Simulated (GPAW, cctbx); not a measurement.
# How far are the atoms of MnI2 from free atoms?

Question: by how much does bonding change the X-ray structure factors of MnI2, how firmly does DFT give the change, and what does a routine refinement make of it?

The structure was built from the CdI2 structure type, with a starting volume within about 10 % of a database entry's, and then relaxed; it need not be the stable form. All numbers below are calculated.

**1. Find the equilibrium geometry**

The density hangs on the geometry, so cell and atoms are relaxed first, with the symmetry held. The cutoff is set higher than for the density because stress converges slowly with plane waves.

Settings: GPAW 26.7.0, PBE, 570 eV, 4×4×2 k-points (along the axes of the calculation cell), Fermi–Dirac width 0.05 eV, spin-polarised, BFGS to 0.03 eV/Å.

```text
cell
1.0
     4.318241334    0.000000000    0.000000000
    -2.159120667    3.739706695    0.000000000
     0.000000000    0.000000000    7.014473240
Mn I
1 2
Direct
0.000000000 0.000000000 0.000000000
0.333333333 0.666666667 0.250000000
0.666666667 0.333333333 0.750000000
```

```console
$ OMP_NUM_THREADS=1 gpaw python run.py > gpaw.log
```

```text
BFGS:    0      -13.756463        0.729389
BFGS:    1      -13.788668        0.656258
BFGS:    2      -13.898943        0.300127
BFGS:    3      -13.903795        0.125320
...
BFGS:   13      -13.925579        0.089688
BFGS:   14      -13.927428        0.040863
BFGS:   15      -13.927966        0.012306
cell  4.1842 4.1842 7.6964  90.00 90.00 120.00
volume 116.694 A^3, largest force 0.001 eV/A, largest stress 0.05 GPa
```

After 15 steps the volume has changed by +3.0 % and the energy by -0.172 eV; the largest stress left is 0.05 GPa. It took 11 min on 1 core of Intel(R) Xeon(R) Processor @ 2.80GHz (Skylake/Cascade Lake) (shared host), peak memory 0.32 GiB.

Relaxed structure: P-3m1 (no. 164), a = 4.1842 Å, b = 4.1842 Å, c = 7.6964 Å, α = 90.00°, β = 90.00°, γ = 120.00°.

| atom | mult. | x | y | z |
| --- | --- | --- | --- | --- |
| I1 | 2 | 1/3 | 2/3 | 0.2135 |
| Mn1 | 1 | 0 | 0 | 0 |

**2. Density and charge transfer**

X-rays see the whole electron density, so the PAW density is rebuilt with its core regions. Subtracting spherical free atoms from the same code cancels the cores and leaves the deformation density Δρ, the part due to bonding.

Settings: PBE, 450 eV, 5×5×3 k-points (along the axes of the calculation cell), Fermi–Dirac width 0.05 eV, spin-polarised; primitive cell of 3 atoms.

```console
$ OMP_NUM_THREADS=1 gpaw python run.py > gpaw.log
```

```text
|iter:   1|       0s |  -13.882086 | -0.09 |       |  +4.0024|
|iter:   2|       5s |  -13.838514 | -1.96 | -1.11 |  +4.0519|
|iter:   3|      10s |  -13.943870 | -2.32 | -1.14 |  +4.5860|
...
|iter:   8|      32s |  -13.940483c| -6.02 | -3.68 |  +4.9999|
|iter:   9|      36s |  -13.940483c| -6.70 | -4.35c|  +5.0000|
|iter:  10|      40s |  -13.940483c| -7.46c| -4.90c|  +5.0000|
```

```text
grid (42, 42, 80)  electrons 131.000  moved by bonding 0.483 e
deformation density beyond 0.5 A of the nuclei: max 0.235, min -0.058 e/A^3
atom        x       y       z   Voronoi charge  moment
I 1    0.3333  0.6667  0.2135     -0.073       0.08
I 2    0.6667  0.3333  0.7865     -0.073       0.08
Mn3    0.0000  0.0000  0.0000      0.147       4.28
mean inner potential of superposed free atoms 11.862 V
total magnetic moment 5.000 muB
```

Deformation density in a plane through the shortest contact of the I atom at the origin, in 0.01 e/Å³ (clipped at ±99); x from -1.6 to 4.5 Å, y from 2.4 down to -2.4 Å:

```text
  3  -1  -4   7  20  -1  -3   1   3   0  -3  -1  -1   0   0   0
  1  -1  -3  -2   0  -3  -2   0   1   1   2   3   3   1   0   0
  0   0   0   2   3   1   0   0   0   1   4   5   4   1   0   0
  0   0   2   4   5   3   1   0   0  -1   1   2   0  -1  -1   0
  0   0   1   1   0   0   1   1   0  -3  -3   2  -3  -3  -1   1
  0  -1   0  -1   .  -3   1   4   1  -3   5   .   6  -3   0   4
  0   0   1   .   .   .   1   5   2   1   .   .   .   3   2   5
  0   0   2   0   .  -1   2   4   1  -3   5   .   6  -3   0   4
  0   0   1   2   1   0   1   1   0  -3  -3   2  -2  -3  -1   1
  0   0   0   0   0  -1   0   0   0  -1   0   2   1  -1   0   0
  0   0   0   0   0   0   0   0   0   1   3   5   4   2   0   0
  0   0   0   0   0   0   0   0   0   1   2   3   2   1   1   0
  0   0   0   0   0   0   0   0   0   0  -1  -1  -3  -1   3   2
```

Atoms in or within 0.15 Å of the plane: I (0.0, 0.0), Mn (2.9, 0.0) Å. Dots mark points within about 0.45 Å of a nucleus; large values next to them are atomic features.

I gains most (-0.07 e) and Mn loses most (+0.15 e), as electronegativity suggests. Such charges fall far short of formal ones, since overlapping free atoms already put density on their neighbours. Along the shortest contact from the I atom at the map's origin, I–Mn at 2.92 Å, Δρ is +0.04 e/Å³ at the midpoint; the highest value on the line, +0.25, lies at the edge of the range, 0.5 Å from Mn, and is an atomic rather than a bond feature: little piles up between the atoms. Point values carry grid noise of about 0.01 e/Å³. The cell's moment is 5.00 μB; the largest inside an atomic sphere is 4.28 μB. The run needed 10 iterations, 53 s.

**3. From the density to structure factors**

The Fourier components of Δρ, added to those of the free atoms, give the static X-ray structure factors; the Mott–Bethe relation turns them into the Fourier components V of the potential that fast electrons feel.

```text
static structure factors of the conventional cell: F in electrons, V (Mott-Bethe) in volts
   h  k  l      d  |F| table  |F| free   |F| DFT   change   |V| free  |V| DFT  change %
   0  0  1  7.6964    47.104    47.137    47.173    0.036     4.515    4.432     -1.8
   0  0  2  3.8482    62.995    63.025    63.040    0.015     4.093    4.084     -0.2
   1  0  0  3.6236    25.346    25.371    25.389    0.018     1.356    1.347     -0.7
   1  0  1  3.2784    66.471    66.542    66.618    0.076     4.178    4.146     -0.8
   1  0 -1  3.2784    87.126    87.141    87.270    0.129     6.425    6.371     -0.8
   1  0  2  2.6381    24.987    24.919    24.918   -0.001     1.913    1.913      0.0
   1  0 -2  2.6381    90.917    90.893    90.999    0.105     6.083    6.054     -0.5
   0  0  3  2.5655    34.962    35.077    35.108    0.031     1.858    1.850     -0.4
   1  0  3  2.0938    96.596    96.552    96.549   -0.003     5.688    5.688      0.0
   1  0 -3  2.0938    10.411    10.527    10.412   -0.115     0.308    0.328      6.4
   1  1  0  2.0921    97.638    97.594    97.601    0.007     5.743    5.742     -0.0
   1  1  1  2.0188    35.369    35.284    35.305    0.020     2.208    2.205     -0.1
   0  0  4  1.9241    64.246    64.180    64.150   -0.029     3.683    3.687      0.1
   1  1  2  1.8380    51.705    51.820    51.700   -0.120     2.421    2.437      0.7
```

The largest X-ray change is +0.13 e on 1 0 -1, 0.1 % of |F|. For electrons V goes as (Z − F)/g², so a change of F counts against Z − F, which is small at low angle and wherever the atoms' terms cancel: |V| of 1 0 -3 moves by +6.4 % (0.31 to 0.33 V) against -1.1 % in |F|. The last three rows still change by up to 0.12 e; the table stops while the angles are still low. The tabulated Hartree–Fock atoms differ from the free DFT atoms by up to 0.12 e, so the choice of reference atom matters too.

**4. How cheap can the run be?**

Cutoff and k-mesh: one is changed at a time, to find what the result needs.

```csv
run,ΔF 1 0 -1 (e),ΔF 1 0 -3 (e),ΔF 1 0 -2 (e),q(I) (e),moved (e),time
450 eV 5×5×3,+0.129,-0.115,+0.105,-0.073,0.483,53 s
250 eV 5×5×3,+0.127,-0.113,+0.103,-0.074,0.476,23 s
350 eV 5×5×3,+0.129,-0.114,+0.104,-0.073,0.481,29 s
750 eV 5×5×3,+0.129,-0.115,+0.105,-0.074,0.484,94 s
450 eV 2×2×1,+0.180,-0.113,+0.148,-0.090,0.571,22 s
450 eV 4×4×2,+0.131,-0.115,+0.107,-0.074,0.487,39 s
```

Within 0.01 e of the base on all three: 250 eV 5×5×3, 350 eV 5×5×3, 450 eV 4×4×2 and 750 eV 5×5×3; the cheapest takes 0.44 of the base's time. The largest error, 0.051 e, comes with 450 eV 2×2×1. The moved charge is off by up to 18 % among these runs. Times are from shared hosts.

**5. What a spherical-atom refinement makes of it**

Routine crystallography fits spherical atoms. To see the bias, intensities are simulated from tabulated atoms plus the DFT change ΔF, so that bonding alone can misfit (7682 reflections of the full sphere, merged to the counts below, to 0.4 Å, 1 % proportional noise plus counting noise, assumed isotropic U as listed, Δρ smeared by the mean U) and refined with cctbx over different ranges.

```csv
range,data,R1,GooF,U I1 (true 0.0031),U Mn1 (true 0.004),largest shift (Å),"Δρ max, min (e/Å³)"
all data,788,0.0032,0.99,0.0031,0.0040,0.0000,"0.35, -0.34"
"low resolution, d > 0.84",104,0.0029,1.19,0.0031,0.0039,0.0001,"0.13, -0.11"
"high order, d < 0.75",646,0.0033,0.95,0.0031,0.0040,0.0000,"0.28, -0.25"
"occupancies free, d > 0.7",163,0.0028,1.08,0.0031,0.0042,0.0001,"0.20, -0.16"
```

With all data GooF is 0.99, so at this noise the bonding hardly shows; the top residual peak lies 2.48 Å from I and 2.48 Å from I. No U is off by more than 3 s.u. at low resolution. With I1 held at 1 and the scale free, the other occupancies refine to Mn1 1.006(0.002), on sites that are all full: they absorb part of the misfit, and only ratios to the fixed site mean anything.

**6. Answer**

Bonding moves 0.48 e in the primitive cell of MnI2 and changes the structure factors of the conventional cell in the table above by at most 0.13 e (1 0 -1, 0.1 %), and among reflections above 2 % of the strongest by up to 1.1 % (1 0 -3). The shortest bond, I–Mn, has Δρ = +0.04 e/Å³ at its midpoint. Within 0.01 e of the base on all three: 250 eV 5×5×3, 350 eV 5×5×3, 450 eV 4×4×2 and 750 eV 5×5×3; the cheapest takes 0.44 of the base's time. The largest error, 0.051 e, comes with 450 eV 2×2×1. The moved charge is off by up to 18 % among these runs. With all data GooF is 0.99, so at this noise the bonding hardly shows. Limits: static density, frozen cores, no spin–orbit coupling; a ferromagnetic start is the only order tried, and the real ground state may be antiferromagnetic or insulating.

[Outputs are excerpts: Python notices, other lines and further rows are left out; steps that failed or that the build refused (PBEsol, TPSS) are not shown.]

[Logs are printed without paths, hosts, clocks, repeated set-up lines and the standing remarks that a program may print on its own settings, such as how far it seeks lower states.]
